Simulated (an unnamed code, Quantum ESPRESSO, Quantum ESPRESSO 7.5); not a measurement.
# Complex bands of NaF, rock salt type, lattice constant set to 4.629 Å

How good a tunnel barrier is NaF, rock salt type, lattice constant set to 4.629 Å?

Calculated with Quantum ESPRESSO 7.5; plane-wave DFT, LDA, GBRV ultrasoft pseudopotentials (cross-check by the unnamed code with PAW datasets).

Report form: the programs' logs are mostly left out.

The structure was built from a prototype and need not be the compound's stable phase.

### 1. The structure

Symmetry: Fm-3m, No. 225, cubic system. Conventional cell: a = 4.629 Å, b = 4.629 Å, c = 4.629 Å, α = 90.00°, β = 90.00°, γ = 90.00°. Nearest to Na lie 6 F at 2.31 Å. F has 6 Na at 2.31 Å nearest. Farther neighbours and most contacts between anions are not listed.

### 2. Ground state

pwcond needs a cell whose third axis lies along the current and stands perpendicular to the other two.

scf.in reads:

```
&control
  prefix = 'scf'
  outdir = './out'
  pseudo_dir = './pseudo'
  calculation = 'scf'
  tprnfor = .true.
/
&system
  ibrav = 0
  nat = 4
  ntyp = 2
  ecutwfc = 40
  ecutrho = 200
  occupations = 'fixed'
  nbnd = 20
/
&electrons
  conv_thr = 1e-09
  mixing_beta = 0.6
  electron_maxstep = 120
/
ATOMIC_SPECIES
  Na  22.9898  na_lda_v1.5.uspp.F.UPF
  F   18.9984  f_lda_v1.4.uspp.F.UPF
CELL_PARAMETERS angstrom
  3.27319729011253 0.00000000000000 0.00000000000000
  0.00000000000000 3.27319729011253 0.00000000000000
  0.00000000000000 0.00000000000000 4.62900000000000
ATOMIC_POSITIONS crystal
  Na  0.000000000000 0.000000000000 0.000000000000
  F   0.500000000000 0.500000000000 0.000000000000
  Na  0.500000000000 0.500000000000 0.500000000000
  F   0.000000000000 0.000000000000 0.500000000000
K_POINTS automatic
  8 8 6 0 0 0
```

The run is started by

```bash
$ OMP_NUM_THREADS=1 mpirun -n 2 pw.x -nk 2 -in scf.in > scf.out
```

Numbers from this step:

```
free energy                          : -3916.5296 eV
valence top, on the run's zero       : 0.3770 eV
conduction bottom, on the run's zero : 6.335 eV
gap by band count                    : 5.958 eV
```

Routines nest. By routine:

```csv
routine,calls
PWSCF,1
electrons,1
c_bands,9
cegterg,270
h_psi,961
fftw,31962
vloc_psi,961
init_run,1
sum_band,9
hinit0,1
calbec,1351
wfcinit,1
fft,60
cdiaghg,931
```

The run needed 9 iterations to bring the estimated error under 1e-09 Ry.

### 3. Complex bands with pwcond.x

ikind = 0 solves one period of the crystal for all kz, real and complex, at each energy and k across. ewind and epsproj trim the two-dimensional plane-wave basis; nz1 sets the subslabs.

cbs.in reads:

```
&inputcond
  outdir = './out'
  prefixl = 'scf'
  band_file = 'cbs'
  ikind = 0
  ewind = 4.0
  epsproj = 1e-05
  nz1 = 7
  energy0 = 9.9
  denergy = -0.3
/
4
  0.00000000 0.00000000 1.00000000
  0.50000000 0.00000000 1.00000000
  0.50000000 0.50000000 1.00000000
  0.25000000 0.00000000 1.00000000
41
```

The run is started by

```bash
$ OMP_NUM_THREADS=1 mpirun -n 2 pwcond.x -in cbs.in > cbs.out
```

Numbers from this step:

| Quantity | Value |
| --- | --- |
| peak of the smallest κ at the zone centre | 0.504 Å⁻¹ |
| energy of the peak at the zone centre | 2.7 eV |
| peak of the smallest κ at (1/4, 0) | 0.826 Å⁻¹ |

K across = (0, 0) in the cell's reciprocal vectors; values within 0.0025 1/Å of each other count once, columns are sorted by size at each energy, a dash where no further value was kept. Im kz of the slowest decaying states against energy, zero at the highest filled level of the SCF mesh:

```csv
energy (eV),decay 1 (Å⁻¹),decay 2 (Å⁻¹),decay 3 (Å⁻¹)
-2.10,0.702,1.60,1.98
-1.80,0.627,1.56,1.96
-1.50,0.505,1.31,1.7
-1.20,0.674,1.11,1.77
-0.90,0.776,0.889,1.81
-0.60,0.565,0.834,1.84
-0.30,0.874,1.86,1.86
0.00,0.905,1.84,1.87
0.30,0.261,0.608,0.929
0.60,0.349,0.787,0.949
0.90,0.404,0.897,0.965
1.20,0.441,0.974,0.979
1.50,0.468,0.991,1.03
1.80,0.486,1.00,1.08
2.10,0.497,1.01,1.11
2.40,0.503,1.02,1.14
2.70,0.504,1.02,1.17
3.00,0.5,1.03,1.19
3.30,0.492,1.03,1.20
3.60,0.479,1.03,1.22
4.20,0.44,1.04,1.24
4.50,0.411,1.04,1.25
4.80,0.376,1.04,1.25
5.10,0.331,1.04,1.26
5.40,0.273,1.04,1.26
5.70,0.19,1.03,1.26
6.00,1.03,1.26,1.34
6.30,1.03,1.26,1.31
6.60,1.03,1.26,1.28
6.90,1.02,1.25,1.26
7.20,1.02,1.22,1.26
7.50,1.01,1.19,1.26
8.10,1.00,1.12,1.25
8.40,0.999,1.08,1.25
8.70,0.993,1.05,1.24
9.00,0.987,1.01,1.24
9.30,0.969,0.981,1.23
9.60,0.928,0.975,1.22
9.90,0.884,0.968,1.22
```

K across = (0, 0) in the cell's reciprocal vectors. Table of Re kz of states that move upwards by energy, zero at the highest filled level of the SCF mesh:

```csv
energy (eV),channel 1 (Å⁻¹),channel 2 (Å⁻¹),channel 3 (Å⁻¹)
-2.10,-,-,-
-1.50,-,-,-
-0.90,-0.640,-,-
-0.30,-0.302,0.518,0.518
0.00,-0.0174,-0.0144,-0.0141
0.30,-,-,-
0.90,-,-,-
1.20,-,-,-
1.80,-,-,-
2.40,-,-,-
3.00,-,-,-
3.60,-,-,-
4.20,-,-,-
4.80,-,-,-
5.40,-,-,-
6.00,0.0757,-,-
6.60,0.316,-,-
6.90,0.389,-,-
7.50,0.515,-,-
8.10,0.625,-,-
8.70,-0.630,-,-
9.30,-0.534,-,-
9.90,-0.441,-,-
```

K across = (1/2, 0) in the cell's reciprocal vectors; values within 0.0025 1/Å of each other count once, columns are sorted by size at each energy, a dash where no further value was kept. Table of Im kz of the slowest decaying states by energy, zero at the highest filled level of the SCF mesh:

```csv
energy (eV),decay 1 (Å⁻¹),decay 2 (Å⁻¹),decay 3 (Å⁻¹)
-2.10,0.455,1.59,1.84
-1.80,0.264,1.54,1.83
-1.50,1.49,1.83,2.03
-1.20,0.116,1.42,1.83
-0.90,0.219,1.33,1.83
-0.60,0.044,1.18,1.83
-0.30,0.662,1.83,-
0.00,0.454,1.13,1.77
0.30,0.642,1.28,1.70
0.60,0.781,1.37,1.63
0.90,0.897,1.42,1.55
1.20,1,1.47,1.47
1.50,1.09,1.40,1.5
1.80,1.16,1.33,-
2.10,1.22,1.28,1.55
2.40,1.24,1.25,1.57
2.70,1.21,1.28,1.59
3.00,1.18,1.29,1.60
3.30,1.16,1.30,1.61
3.60,1.15,1.30,1.63
4.20,1.12,1.3,1.65
4.50,1.11,1.29,1.65
4.80,1.10,1.29,1.66
5.10,1.08,1.28,1.67
5.40,1.07,1.27,1.68
5.70,1.06,1.26,1.68
6.00,1.05,1.25,1.69
6.30,1.03,1.24,1.70
6.60,1.02,1.23,1.71
6.90,0.997,1.22,1.71
7.20,0.976,1.21,1.72
7.50,0.952,1.20,1.72
8.10,0.888,1.20,1.66
8.40,0.845,1.21,1.62
8.70,0.791,1.23,1.58
9.00,0.723,1.27,1.52
9.30,0.633,1.39,1.91
9.60,0.508,1.38,1.92
9.90,0.302,1.38,-
```

K across = (1/2, 1/2) in the cell's reciprocal vectors; values within 0.0025 1/Å of each other count once, columns are sorted by size at each energy, a dash where no further value was kept. Table of Im kz of the slowest decaying states by energy, zero at the highest filled level of the SCF mesh:

```csv
energy (eV),decay 1 (Å⁻¹),decay 2 (Å⁻¹),decay 3 (Å⁻¹)
-2.10,0.795,0.798,2.36
-1.80,0.631,0.748,2.36
-1.50,0.38,0.686,2.35
-1.20,0.602,2.35,2.46
-0.90,0.471,2.34,2.44
-0.60,2.33,2.43,-
-0.30,0.285,0.323,2.33
0.00,0.494,0.516,2.32
0.30,0.609,2.31,2.38
0.60,0.671,0.693,2.3
0.90,0.715,0.754,2.29
1.20,0.75,0.802,2.28
1.50,0.777,0.84,2.27
1.80,0.798,0.872,2.26
2.10,0.816,0.898,2.25
2.40,0.831,0.919,2.24
2.70,0.843,0.937,2.23
3.00,0.852,0.952,2.22
3.30,0.86,0.965,2.21
3.60,0.866,0.975,2.19
4.20,0.873,0.99,2.16
4.50,0.874,0.995,2.14
4.80,0.874,0.999,2.13
5.10,0.873,1.00,2.11
5.40,0.871,1.00,2.09
5.70,0.867,1.00,2.08
6.00,0.863,1.00,2.06
6.30,0.857,1.00,2.04
6.60,0.85,0.998,2.02
6.90,0.842,0.995,2.00
7.20,0.833,0.991,1.99
7.50,0.823,0.986,1.97
8.10,0.799,0.974,1.94
8.40,0.785,0.968,1.92
8.70,0.77,0.96,1.90
9.00,0.753,0.952,1.88
9.30,0.735,0.943,1.86
9.60,0.715,0.934,1.83
9.90,0.693,0.923,1.80
```

K across = (1/4, 0) in the cell's reciprocal vectors; values within 0.0025 1/Å of each other count once, columns are sorted by size at each energy, a dash where no further value was kept. Table of Im kz of the slowest decaying states by energy, zero at the highest filled level of the SCF mesh:

```csv
energy (eV),decay 1 (Å⁻¹),decay 2 (Å⁻¹),decay 3 (Å⁻¹)
-2.10,0.59,1.59,1.76
-1.50,0.299,1.50,1.63
-0.90,0.065,1.10,1.35
-0.30,0.235,1.18,1.71
0.00,0.335,0.42,1.14
0.30,0.538,0.766,1.10
0.90,0.727,1.02,1.08
1.20,0.783,1.07,1.09
1.80,0.805,0.913,1.07
2.40,0.761,1.05,1.07
3.00,0.741,1.07,1.12
3.60,0.716,1.07,1.18
4.20,0.682,1.06,1.21
4.80,0.637,1.06,1.24
5.40,0.575,1.05,1.27
6.00,0.492,1.05,1.29
6.60,0.374,1.04,1.31
6.90,0.288,1.03,1.32
7.50,1.02,1.35,1.37
8.10,1,1.34,1.34
8.70,0.98,1.25,1.33
9.30,0.954,1.17,1.32
9.90,0.915,1.08,1.31
```

Routines nest. By routine:

```csv
routine,calls
PWCOND,1
scatter_forw,164
compbs,164
compbs_2,164
init,1
local,4
poten,1
```

### 4. Complex bands with pwcond.x, with nz1 = 1

How much does a setting matter? One run is repeated with a change.

cbs.w.in is the input of step 3 with these lines changed:

```diff
@@ -3,3 +3,3 @@
   prefixl = 'scf'
-  band_file = 'cbs'
+  band_file = 'cbs.w'
   ikind = 0
@@ -7,3 +7,3 @@
   epsproj = 1e-05
-  nz1 = 7
+  nz1 = 1
   energy0 = 9.9
```

The run is started by

```bash
$ OMP_NUM_THREADS=1 mpirun -n 2 pwcond.x -in cbs.w.in > cbs.w.out
```

The changed values were drawn from a wide range, not chosen for quality; the comparison shows what they did here together.

Beside the run it was changed from:

```csv
quantity,this run,unchanged run,difference
peak of the smallest κ at the zone centre (Å⁻¹),0.489,0.504,-0.015
```

The physical values in this table move by up to 3 %.

### 5. Cross-check with the unnamed code

A second code with its own PAW datasets, on the same atoms.

Level of this step: plane-wave DFT, LDA, unnamed-code PAW (unnamed code).

input.yaml reads:

```yaml
crystal:
  lattice:
    - [3.2731972901, 0.0, 0.0]
    - [0.0, 3.2731972901, 0.0]
    - [0.0, 0.0, 4.629]
  atoms:
    - { symbol: Na, position: [0.0, 0.0, 0.0] }
    - { symbol: F, position: [0.5, 0.5, 0.0] }
    - { symbol: Na, position: [0.5, 0.5, 0.5] }
    - { symbol: F, position: [0.0, 0.0, 0.5] }
kpoints:
  mp_grid: { grid: [8, 8, 6] }
hamiltonian:
  xc: lda
scf:
  occupations: { method: fixed }
  convergence: { dr2_threshold: 1.0e-09 }
output:
  transmission:
    leads: [[0, 0]]
    kpoints: [[0, 0], [0.5, 0], [0.5, 0.5], [0.25, 0]]
    e_range: [-2.1, 9.9]
    de: 0.3
```

The run is started by

```bash
$ dft run input.yaml --threads 2 --pin off --max-ram 4096MiB --backend cpu --events-out ev --progress --plain --runs-dir out
```

Wall time 5.6 s (2 threads); peak memory 0.4 GiB.

This step gave:

- free energy: -4526.1286 eV
- gap by band count: 5.995 eV
- symmetry operations: 32
- slowest decay at the grid energy nearest mid-gap: 0.5038 Å⁻¹
- peak of the smallest κ at the zone centre: 0.5074 Å⁻¹
- peak of the smallest κ at (1/4, 0): 0.8306 Å⁻¹
- valence top, on the run's zero: 0.5974 eV

K across = (0, 0) in the cell's reciprocal vectors; values within 0.0025 1/Å of each other count once, columns are sorted by size at each energy, a dash where no further value was kept. The Im kz of the slowest decaying states by energy, zero at the highest filled level of the SCF mesh:

```csv
energy (eV),decay 1 (Å⁻¹),decay 2 (Å⁻¹),decay 3 (Å⁻¹)
-2.10,0.708,-,-
-1.50,0.514,1.29,-
-0.90,0.778,0.890,-
-0.30,0.877,-,-
0.00,0.01,0.0149,0.908
0.30,0.264,0.613,0.933
0.90,0.406,0.904,0.970
1.20,0.444,0.982,-
1.80,0.489,1.01,1.09
2.40,0.506,1.02,1.15
3.00,0.504,1.03,1.20
3.60,0.483,1.04,1.23
4.20,0.444,1.04,1.25
4.80,0.381,1.04,1.26
5.40,0.282,1.04,1.27
6.00,1.04,1.28,1.35
6.60,1.03,1.28,1.29
6.90,1.03,1.26,1.28
7.50,1.02,1.20,1.27
8.10,1.01,1.13,1.27
8.70,1.000,1.06,1.26
9.30,0.977,0.987,1.24
9.90,0.891,0.974,1.23
```

K across = (0, 0) in the cell's reciprocal vectors. Re kz of states that move upwards against energy, zero at the highest filled level of the SCF mesh:

```csv
energy (eV),channel 1 (Å⁻¹),channel 2 = channel 3 (Å⁻¹)
-2.10,-,-
-1.50,-,-
-0.90,-0.646,-
-0.30,-0.303,0.511
0.00,-,-
0.30,-,-
0.90,-,-
1.20,-,-
1.80,-,-
2.40,-,-
3.00,-,-
3.60,-,-
4.20,-,-
4.80,-,-
5.40,-,-
6.00,0.0284,-
6.60,0.307,-
6.90,0.382,-
7.50,0.509,-
8.10,0.620,-
8.70,-0.634,-
9.30,-0.537,-
9.90,-0.444,-
```

K across = (1/2, 0) in the cell's reciprocal vectors; values within 0.0025 1/Å of each other count once, columns are sorted by size at each energy, a dash where no further value was kept. The Im kz of the slowest decaying states by energy, zero at the highest filled level of the SCF mesh:

```csv
energy (eV),decay 1 (Å⁻¹),decay 2 (Å⁻¹),decay 3 (Å⁻¹)
-2.10,0.463,-,-
-1.80,0.277,-,-
-1.50,-,-,-
-1.20,0.104,1.45,-
-0.90,0.219,1.36,-
-0.60,0.0614,1.22,-
-0.30,0.737,-,-
0.00,0.448,1.15,-
0.30,0.636,1.31,-
0.60,0.774,1.39,-
0.90,0.888,1.45,-
1.20,0.987,1.45,1.50
1.50,1.07,1.38,-
1.80,1.14,1.32,-
2.10,1.19,1.27,-
2.40,1.23,1.24,-
2.70,1.21,1.26,-
3.00,1.18,1.27,-
3.30,1.16,1.28,-
3.60,1.15,1.29,-
4.20,1.12,1.28,-
4.50,1.11,1.28,-
4.80,1.10,1.27,-
5.10,1.09,1.27,-
5.40,1.07,1.26,-
5.70,1.06,1.25,-
6.00,1.05,1.24,-
6.30,1.03,1.23,-
6.60,1.02,1.22,-
6.90,0.998,1.21,-
7.20,0.977,1.20,-
7.50,0.952,1.19,-
8.10,0.889,1.18,-
8.40,0.846,1.19,-
8.70,0.794,1.20,-
9.00,0.726,1.22,-
9.30,0.639,1.27,-
9.60,0.518,1.39,1.43
9.90,0.323,1.41,-
```

K across = (1/2, 1/2) in the cell's reciprocal vectors; values within 0.0025 1/Å of each other count once, columns are sorted by size at each energy, a dash where no further value was kept. The Im kz of the slowest decaying states by energy, zero at the highest filled level of the SCF mesh:

```csv
energy (eV),decay 1 (Å⁻¹),decay 2 (Å⁻¹)
-2.10,0.801,-
-1.80,0.639,0.753
-1.50,0.394,0.691
-1.20,0.608,-
-0.90,0.478,-
-0.60,0.0669,-
-0.30,0.281,0.323
0.00,0.495,0.518
0.30,0.613,-
0.60,0.674,0.696
0.90,0.719,0.758
1.20,0.753,0.806
1.50,0.780,0.845
1.80,0.802,0.877
2.10,0.820,0.903
2.40,0.835,0.925
2.70,0.847,0.944
3.00,0.856,0.959
3.30,0.864,0.971
3.60,0.869,0.982
4.20,0.876,0.997
4.50,0.878,1.00
4.80,0.878,1.01
5.10,0.877,1.01
5.40,0.874,1.01
5.70,0.871,1.01
6.00,0.866,1.01
6.30,0.861,1.01
6.60,0.854,1.01
6.90,0.846,1.00
7.20,0.837,1.000
7.50,0.827,0.995
8.10,0.802,0.984
8.40,0.789,0.977
8.70,0.773,0.970
9.00,0.757,0.962
9.30,0.738,0.954
9.60,0.718,0.945
9.90,0.696,0.935
```

K across = (1/4, 0) in the cell's reciprocal vectors; values within 0.0025 1/Å of each other count once, columns are sorted by size at each energy, a dash where no further value was kept. The Im kz of the slowest decaying states by energy, zero at the highest filled level of the SCF mesh:

```csv
energy (eV),decay 1 (Å⁻¹),decay 2 (Å⁻¹),decay 3 (Å⁻¹)
-2.10,0.596,-,-
-1.80,0.488,-,-
-1.50,0.310,-,-
-1.20,1.45,1.46,-
-0.90,0.0741,1.09,1.34
-0.60,0.128,0.733,1.25
-0.30,0.233,1.19,-
0.00,0.333,0.417,1.14
0.30,0.539,0.771,1.11
0.60,0.653,0.931,1.09
0.90,0.730,1.03,1.08
1.20,0.787,1.08,1.10
1.50,0.831,1.07,1.16
1.80,0.810,0.919,1.07
2.10,0.779,1.00,1.07
2.40,0.765,1.06,1.07
2.70,0.754,1.07,1.10
3.00,0.744,1.07,1.14
3.30,0.733,1.07,1.16
3.60,0.719,1.07,1.19
4.20,0.686,1.07,1.23
4.50,0.665,1.07,1.25
4.80,0.640,1.07,1.26
5.10,0.612,1.06,1.27
5.40,0.579,1.06,1.29
5.70,0.542,1.06,1.30
6.00,0.498,1.05,1.31
6.30,0.445,1.05,1.33
6.60,0.381,1.04,1.34
6.90,0.299,1.03,1.38
7.20,0.172,1.03,1.37
7.50,1.02,1.37,1.40
8.10,1.00,1.35,1.36
8.40,0.995,1.30,1.35
8.70,0.984,1.26,1.35
9.00,0.972,1.22,1.34
9.30,0.958,1.17,1.34
9.60,0.941,1.13,1.33
9.90,0.919,1.09,1.32
```

### 6. Worked from the printed numbers

T falls as exp(−2κd). With κ = 0.500 1/Å, 10 Å of barrier pass exp(−2 × 0.500 × 10) = 4.5e-5 of that channel, interfaces aside.

### 7. What came out

| Item | Value |
| --- | --- |
| gap on the SCF mesh | 5.96 eV |
| smallest κ at mid-gap among the four k points, at the zone centre | 0.500 Å⁻¹ |
| peak of the smallest κ in the stop band at the zone centre | 0.504 Å⁻¹ |
| peak of the smallest κ in the stop band at (1/4, 0) | 0.826 Å⁻¹ |
| energy of the peak at the zone centre, over the highest filled level | 2.70 eV |
| peak at the zone centre by the unnamed code | 0.507 Å⁻¹ |

In words: With a gap of 5.96 eV on the mesh, the smallest κ at mid-gap among the four k points, at the zone centre is 0.500 Å⁻¹ (LDA, GBRV ultrasoft). For a barrier with the Fermi level at mid-gap the slowest state found, at the zone centre, loses a factor of ten in probability every 2.3 Å or so. Stop bands away from the zone centre are mostly wider than the gap, so their peaks can lie above the conduction bottom. At the zone centre pwcond's peak is 0.504 and the unnamed code's 0.507 1/Å, 1 % apart. The cell is the a/√2 one, turned by 45°, with two primitive cells, so X along [001] folds onto kz = 0. A semilocal gap is too small, often by a third to a half and by more in narrow-gap crystals, so real barriers decay faster.

[Logs are printed without paths, hosts, clocks, repeated set-up lines and the standing remarks that a program may print on its own settings, such as how far it seeks lower states.]

[Hosts, paths, dates, database ids (printed as entryN), source tags and the programs' standing remarks are cut or masked in the printed files.]

[Maps of the electrostatic potential energy from the unnamed code leave out the sawtooth potential of an applied field or a dipole correction, so their vacuum need not be flat; planar profiles and work functions include it.]
